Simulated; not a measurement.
# A low-energy model for Sr2CrO4 (started from the K2NiF4 type) (I4/mmm): bands, U and J

Wanted: the parameters of a Hubbard-Kanamori model for Sr2CrO4 (started from the K2NiF4 type) (I4/mmm).

Main program and level: unnamed code; non-magnetic LDA, then constrained RPA, plane waves, PAW.

The structure was built from a prototype and need not be the compound's stable phase.

## 1. The structure

The structure is tetragonal, space group I4/mmm (No. 139). Conventional cell: a = 3.664 Å, b = 3.664 Å, c = 12.529 Å, α = 90.00°, β = 90.00°, γ = 90.00°. Nearest to Sr lie 9 O at 2.44 to 2.60 Å. Cr has 6 O at 1.83 to 1.99 Å nearest. Nearest to O lie 2 Cr at 1.83 Å and 4 Sr at 2.60 Å. Nearest to O lie 1 Cr at 1.99 Å and 5 Sr at 2.44 to 2.59 Å. Farther neighbours and most contacts between anions are not listed.

The structure was relaxed with LDA. The structure type comes from a generator and need not be one that this composition takes. The structure was generated from a model, not taken from a measurement. The runs that relaxed it are not among those shown. The program's search for lower electronic states was switched off, so nothing shows that the state found is the lowest. The default PAW set here is soft_2. Its files were made with PBE.

## 2. LDA bands and orbital weights

This step: DFT, LDA, plane waves, PAW.

File input.yaml:

```yaml
crystal:
  lattice:
    - [1.83205459, -1.83205459, 6.26455104]
    - [-1.83205459, 1.83205459, 6.26455104]
    - [-1.83205459, -1.83205459, -6.26455104]
  atoms:
    - { symbol: Sr, position: [0.353041882, 0.353041882, 0.0] }
    - { symbol: Sr, position: [0.646958118, 0.646958118, 0.0] }
    - { symbol: Cr, position: [0.0, 0.0, 0.0] }
    - { symbol: O, position: [0.0, 0.5, 0.5] }
    - { symbol: O, position: [0.5, 0.0, 0.5] }
    - { symbol: O, position: [0.1584564797, 0.1584564797, 0.0] }
    - { symbol: O, position: [0.8415435203, 0.8415435203, 0.0] }
kpoints:
  mp_grid: { grid: [12, 12, 12] }
  band_path:
    path:
      - [[0.0, 0.0, 0.0], [0.0, 0.0, 0.5], [0.25, 0.25, 0.25], [0.0, 0.5, 0.0], [0.0, 0.0, 0.0], [0.5, 0.5, -0.5], [0.27295684, 0.72704316, -0.27295684]]
      - [[-0.27295684, 0.27295684, 0.27295684], [0.0, 0.0, 0.0]]
      - [[0.0, 0.0, 0.5], [-0.04591368, 0.04591368, 0.5]]
      - [[0.5, 0.5, -0.04591368], [0.5, 0.5, -0.5]]
    npoints: 10
hamiltonian:
  xc: lda
scf:
  occupations: { method: gaussian, width: 0.08 }
  n_extra_bands: 19
  max_iter: 150
  lower_state_search: "off"
output:
  eigenvalues: true
  forces: true
  stress: true
  fatbands: true
  write_density: true
  write_potential: true
  elf: true
  volumetric_format: npy
```

Launch:

```sh
$ dft run input.yaml --threads 3 --pin off --max-ram 92160MiB --backend cuda --events-out ev --progress --plain --runs-dir out --devices 1 --max-vram 13GiB
```

Numbers of over 12 decimals in the logs are rounded to 6 here.

The program printed:

```text
basis.fft_grid_basis auto: the FFT boxes are laid along the combinations [[1, -1, 0], [0, 1, 0], [1, 0, 1]] of the cell's own vectors, 5.182, 6.779 and 3.664 Å long. The dense box has 36×48×25 points. Along the cell's own vectors, as sized, it would have 48×48×48, 2.56 times as many. Of the 16 symmetry operations that the crystal satisfies within crystal.symmetry.tolerance (time reversal apart; of a slab, those that  [...]
scf.n_extra_bands = 19 over 29 filled bands (N_el = 58.0): the run solves 48 bands
GPUs: using 1 of 1 available (devices: 1).
Engine: dft, x86_64-unknown-linux-gnu
Pseudopotentials: kind: paw
Pseudopotential: Sr, paw, valence charge 10, recommended cutoff 420 eV (normal), Sr.paw
Pseudopotential: Cr, paw, valence charge 14, recommended cutoff 420 eV (normal), Cr.paw
Pseudopotential: O, paw, valence charge 6, recommended cutoff 420 eV (normal), O.paw
Functional definition: SPW92
  exchange = slater_x
  correlation = pw_c
device memory: the entry about to start is reckoned to put 3.1 GiB on a device that reports 46.0 GiB free (of which the cap on the GPU budget leaves the run 13.0 GiB)
GPU FFT provider: cuFFT
GPU libraries: cuBLAS 13.8.2, cuFFT 12.4.0, cuSOLVER 12.3.4
Crystal: 7 atoms, lattice volume = 84.106 Å³
Basis set: ecut = 420 eV, 1641 PW (Γ), FFT grids on a1−a2, a2, a1+a3
Bands: 48, of which v1, the nominal top of the filled ones, is band 29 counted from 1 (28 counted from 0)
Symmetry: 16 space group operations
Space group: I4/mmm (ITA 139), of the structure as read, at distance tolerance 4.4e-5 Å
k-points: 163 of 1728
Non-local potential: Sr, projectors of the file, l = 0: 3, l = 1: 2, l = 2: 2
Non-local potential: Cr, projectors of the file, l = 0: 3, l = 1: 2, l = 2: 3, l = 3: 1
Non-local potential: O, projectors of the file, l = 0: 2, l = 1: 2, l = 2: 1
PAW form: soft (Blöchl's): semilocal exchange-correlation on the pseudo side does not see the compensation charge
PAW frozen core: Sr, regenerated for the run's functional, and the local potential with it (the file was generated under x = pbe(κ = 0.804, μ = 0.219515), c = pbe(β = 0.066725))
PAW frozen core: Cr, regenerated for the run's functional, and the local potential with it (the file was generated under x = pbe(κ = 0.804, μ = 0.219515), c = pbe(β = 0.066725))
PAW frozen core: O, regenerated for the run's functional, and the local potential with it (the file was generated under x = pbe(κ = 0.804, μ = 0.219515), c = pbe(β = 0.066725))
PAW one-centre angular grid: Sr, 110 points (default); XC on 64 Gauss nodes
PAW one-centre angular grid: Cr, 590 points (default); XC on 64 Gauss nodes
PAW one-centre angular grid: O, 110 points (default); XC on 64 Gauss nodes
Initial density: superposition of atomic densities (neutral atoms: chi_scale 0, normalization atom), corrected by the library's trained network
Initial wavefunctions: pseudopotential atomic-orbital guess
GPU buffer pool allocated for 43200 grid points (all kernels)
GPU transforms: local potential and band sums: pruned to the plane-wave sphere, on 36×45×25
Functional: x = slater, c = lda
SCF iter   1: F=—  HF=-12441.292661 eV  |F-HF|=—  |Δ(HF+E_count)|=         —  Δρ=1.56e-2  dr2=1.65e-1  ethr=1.77e-3  ⟨swp⟩=6.9  Hψ=37876  notcnv=0  defer=1204
preconditioner: auto → Kerker (q_TF=auto, 2.564 Å⁻¹)  [metal: Δε(μ)=0.004 eV  Ē_g=16.675 eV  σ=0.080 eV  W_gap=0.03  n_scr=24 (ndim 8)  ℏωp=27.5 eV  f_vac=0.008  D(μ)=3.66/eV (n_scr^D=32)]
SCF iter   2: F=—  HF=-12441.259081 eV  |F-HF|=—  |Δ(HF+E_count)|=   3.36e-2  Δρ=7.50e-3  dr2=4.43e-2  ethr=2.85e-4  ⟨swp⟩=2.3  Hψ=11012  notcnv=0  defer=1532
SCF iter   3: F=—  HF=-12441.248348 eV  |F-HF|=—  |Δ(HF+E_count)|=   1.07e-2  Δρ=1.27e-3  dr2=9.22e-4  ethr=7.63e-5  ⟨swp⟩=2.0  Hψ=8210  notcnv=0  defer=1532
SCF iter   4: F=—  HF=-12441.248170 eV  |F-HF|=—  |Δ(HF+E_count)|=   1.78e-4  Δρ=3.17e-4  dr2=1.21e-4  ethr=1.59e-6  ⟨swp⟩=2.6  Hψ=9427  notcnv=0  defer=1532
SCF iter   5: F=—  HF=-12441.248129 eV  |F-HF|=—  |Δ(HF+E_count)|=   4.14e-5  Δρ=9.63e-5  dr2=9.91e-6  ethr=2.09e-7  ⟨swp⟩=2.0  Hψ=7804  notcnv=0  defer=1532
SCF iter   6: F=—  HF=-12441.248543 eV  |F-HF|=—  |Δ(HF+E_count)|=   4.14e-4  Δρ=3.71e-5  dr2=1.47e-6  ethr=1.71e-8  ⟨swp⟩=2.1  Hψ=10586  notcnv=0  defer=1532
SCF iter   7: F=—  HF=-12441.248543 eV  |F-HF|=—  |Δ(HF+E_count)|=   3.13e-7  Δρ=1.27e-5  dr2=1.17e-7  ethr=2.54e-9  ⟨swp⟩=2.7  Hψ=9792  notcnv=0  defer=1532
SCF iter   8: F=-12441.248543 eV  HF=-12441.248543 eV  |F-HF|=1.20e-8  |Δ(HF+E_count)|=   3.21e-8  Δρ=2.99e-6  dr2=1.64e-8  ethr=1.72e-10  ⟨swp⟩=19.9  Hψ=88965  notcnv=0
SCF 1 converged in 8 iterations: F = -12441.248543 eV  dr2 = 1.64e-8
  Residual-converged pass: ⟨swp⟩=1.1  Hψ=8555  notcnv=0  max |occ|·‖R‖ = 7.1e-9 eV (tolerance 1.0e-8 eV)  dr2=1.64e-8  dr2_onsite=1.43e-9  max |Δocc| = 1.8e-11
  greatest PAW one-centre occupation: 1.000 electrons in one spin orbital (limit 2), on the Cr atom at site 2 (counted from 0), in its partial waves of l = 0
device memory: the entry about to start is reckoned to put 2.0 GiB on a device that reports 47.2 GiB free (of which the cap on the GPU budget leaves the run 13.0 GiB)
NSCF: frozen V_eff on 94 k-points
SCF converged after 8 iterations
Free energy (F): -12441.248543 eV
Harris-Foulkes:  -12441.248543 eV  (|F-HF|=1.20e-8)
Internal energy: -12441.236930 eV  (E = F + TS)
E sigma→0 (E₀):  -12441.242736 eV
Entropy (-TS):   -0.011613 eV (-1.659 meV/atom)
Fermi energy:    11.754833 eV
--- Per-component energies (eV) ---
  E_band       = -292.238549
  E_kinetic    = 1540.364520
  E_local      = -4551.565853  (includes V_loc(G=0)·N_el)
  E_nonlocal   = 693.030630
  E_hartree    = 1688.184534
  E_xc         = -777.968107
  E_vxc        = -882.442606  (∫ρ·V_xc dr)
  E_paw        = -6920.249864  (= ΣΔE_a)
  E_vpaw       = -468.007581  (= ΣTr[D̂ρ^β])
  E_aug_tail   = 0.010149  (compensation charges beyond the density's cutoff)
  E_ewald      = -4114.384020
  E_core_change = 1.341082  (= ΣΔE_core)
  E_smearing   = -0.011613  (= −TS)
  E_closure    = 0.000000  (closes the sum)
  Σ components = -12441.248543   (vs F -12441.248543, Δ=0.00e0)
--- Forces (eV/Å), atoms counted from 1 ---
  atom   1  Sr    -0.00000000    -0.00000000    -0.00735843
  atom   2  Sr     0.00000000     0.00000000     0.00735843
  atom   3  Cr     0.00000000    -0.00000000    -0.00000000
  atom   4  O      0.00000000     0.00000000     0.00000000
  atom   5  O      0.00000000     0.00000000    -0.00000000
  atom   6  O     -0.00000000     0.00000000    -0.01300453
  atom   7  O      0.00000000     0.00000000     0.01300453
  max |Σ_I F_I| component: 1.73e-18 eV/Å
--- Stress (GPa, compression-positive) ---
       -0.053397      -0.000000      -0.000000
       -0.000000      -0.053397       0.000000
       -0.000000       0.000000      -0.024753
  P = ⅓ Tr σ = -0.0438 GPa (-0.438 kbar)
--- Band table (eV; the first three rows and the last of 163) ---
  k-point 0: bands = [... 25 lower, 9.8097, 9.8513, 9.8513, 10.2540, 11.3642, 11.3642, 12.6956, 13.4730, ... 15 higher]
  k-point 1: bands = [... 25 lower, 9.5115, 9.7568, 9.8557, 10.6913, 11.3701, 11.4123, 13.1389, 13.6128, ... 15 higher]
  k-point 2: bands = [... 25 lower, 9.2761, 9.6191, 9.8358, 11.3786, 11.5240, 11.6259, 13.9494, 14.1421, ... 15 higher]
  k-point 162: bands = [... 25 lower, 8.9265, 9.7658, 9.7658, 10.2557, 11.6577, 11.6577, 12.6841, 13.9748, ... 15 higher]
```

The job ended after 18 s (1 × NVIDIA H100 80GB HBM3 (shared by 6 runs) with 3 threads of AMD EPYC 7R13 (Zen 3), shared host; peak memory 1.2 GiB; 21 s of CPU time).

This step gave:

| Quantity | Value |
| --- | --- |
| pressure | -0.04385 GPa |

The electronic bands at the labelled points (eV, zero at the Fermi level):

```tsv
point	band 26	band 27	band 28	band 29	band 30	band 31	band 32	band 33
Γ	-1.95	-1.90	-1.90	-1.50	-0.39	-0.39	0.94	1.72
halfway	-2.40	-2.22	-2.03	0.16	0.24	0.24	2.58	3.54
X	-2.21	-2.04	-1.76	1.02	1.04	1.13	3.30	3.87
halfway	-2.12	-2.04	-1.82	1.02	1.04	1.14	3.29	4.00
P	-2.04	-1.96	-1.96	1.03	1.03	1.15	3.27	4.33
halfway	-2.74	-2.26	-2.22	0.37	0.85	0.92	2.86	4.62
N	-2.67	-2.36	-2.36	-0.25	0.70	0.83	1.69	3.97
halfway	-2.62	-2.32	-1.97	-0.33	-0.17	0.06	1.57	2.84
Γ	-1.95	-1.90	-1.90	-1.50	-0.39	-0.39	0.94	1.72
halfway	-2.41	-1.96	-1.96	-1.50	-0.23	-0.23	0.94	2.03
M	-2.83	-1.99	-1.99	-1.50	-0.10	-0.10	0.93	2.22
halfway	-2.83	-2.32	-2.10	-0.33	-0.16	0.07	1.60	2.99
S	-2.65	-2.50	-2.30	-0.24	0.67	0.81	1.69	3.96
jump to S0	-2.65	-2.50	-2.30	-0.24	0.67	0.81	1.69	3.96
halfway	-2.58	-2.36	-1.96	-0.35	-0.04	0.15	1.57	2.94
Γ	-1.95	-1.90	-1.90	-1.50	-0.39	-0.39	0.94	1.72
jump to X	-2.21	-2.04	-1.76	1.02	1.04	1.13	3.30	3.87
halfway	-2.23	-2.05	-1.76	1.01	1.04	1.12	3.30	3.88
R	-2.29	-2.09	-1.76	0.99	1.01	1.09	3.29	3.91
jump to G	-2.29	-2.09	-1.76	0.99	1.01	1.09	3.29	3.91
halfway	-2.42	-2.34	-2.03	0.06	0.10	0.25	2.87	3.19
M	-2.83	-1.99	-1.99	-1.50	-0.10	-0.10	0.93	2.22
```

Of the projections kept (Cr 3d, O 2p), the largest for each band there; the rest of the weight can lie on other orbitals:

```tsv
point	band 26	band 27	band 28	band 29	band 30	band 31	band 32	band 33
Γ	O 2p 0.96	O 2p 0.97	O 2p 0.97	Cr 3d 1.00	Cr 3d 0.65	Cr 3d 0.65	Cr 3d 0.78	Cr 3d 0.59
X	O 2p 0.95	O 2p 0.99	O 2p 0.97	Cr 3d 0.65	Cr 3d 0.66	Cr 3d 0.64	Cr 3d 0.56	O 2p 0.03
P	O 2p 0.99	O 2p 0.96	O 2p 0.96	Cr 3d 0.65	Cr 3d 0.65	Cr 3d 0.64	Cr 3d 0.57	O 2p 0.05
N	O 2p 0.95	O 2p 0.96	O 2p 0.90	Cr 3d 0.73	Cr 3d 0.67	Cr 3d 0.67	Cr 3d 0.71	Cr 3d 0.55
Γ	O 2p 0.96	O 2p 0.97	O 2p 0.97	Cr 3d 1.00	Cr 3d 0.65	Cr 3d 0.65	Cr 3d 0.78	Cr 3d 0.59
M	O 2p 0.86	O 2p 0.96	O 2p 0.96	Cr 3d 1.00	Cr 3d 0.63	Cr 3d 0.63	Cr 3d 0.76	Cr 3d 0.63
```

Valence density in the ac plane of the conventional cell at fractional y = 0.000, with atoms of Sr and Cr and O within 0.2 Å of it. It is the smooth field of the valence electrons, not physical close to the nuclei.

Ten steps, logarithmic in the rise over the least value, from '0' (0 e/Å³) to '9' (17 e/Å³), each cell a mean:
```
98633567643478
43211233221234
55321000001245
87531000012467
66421000001356
22110000000122
33210000000133
55531000002455
55542000013455
55431111112345
22112344431112
00023677753100
00013567642100
33211233221123
55531000012455
55542000013465
55431000002345
22110000000122
43210000001123
76531000002357
77531000002367
44211111111234
65322344432245
99644677754479
```
Columns run along a (3.7 Å), rows up along c (12.5 Å), edges of the conventional cell, whose origin can differ from the input's. Atoms in or near the plane, at fractional coordinates: Sr at (0.00, 0.35), Sr at (0.00, 0.65), Cr at (0.00, 0.00), O at (0.50, 0.00), O at (0.50, 0.50), O at (0.00, 0.16), O at (0.00, 0.84).

ELF in the ac plane of the conventional cell at fractional y = 0.000, with atoms of Sr and Cr and O within 0.2 Å of it. It is the smooth field of the valence electrons, not physical close to the nuclei.

Ten even steps from '0' (0.02) to '9' (0.89), each cell a mean:
```
87425877873268
33212466531123
77641000012577
57974100026886
78874100025888
44321000001334
55420000001355
67973000015887
25984000016984
88851122112688
43214678753124
00148875787300
00037877886200
76312466531246
68862000014787
25984000016984
78862000004788
33210000000133
66542000013456
68985100026887
57874100015887
66431122111356
43213678752134
99525875784279
```
Columns run along a (3.7 Å), rows up along c (12.5 Å), edges of the conventional cell, whose origin can differ from the input's. Atoms in or near the plane, at fractional coordinates: Sr at (0.00, 0.35), Sr at (0.00, 0.65), Cr at (0.00, 0.00), O at (0.50, 0.00), O at (0.50, 0.50), O at (0.00, 0.16), O at (0.00, 0.84).

(Part 1 of 2 ends here.)

[Paths, hosts, dates, memory and timing lines, banners, echoed tables and standing remarks are left out of the program output.]

[Logs are printed without paths, hosts, clocks, repeated set-up lines and the standing remarks that a program may print on its own settings, such as how far it seeks lower states.]

[Runs of the session that timed out or met a known fault of the program may be left out.]

[Hosts, paths, dates, database ids (printed as entryN), source tags and the programs' standing remarks are cut or masked in the printed files.]
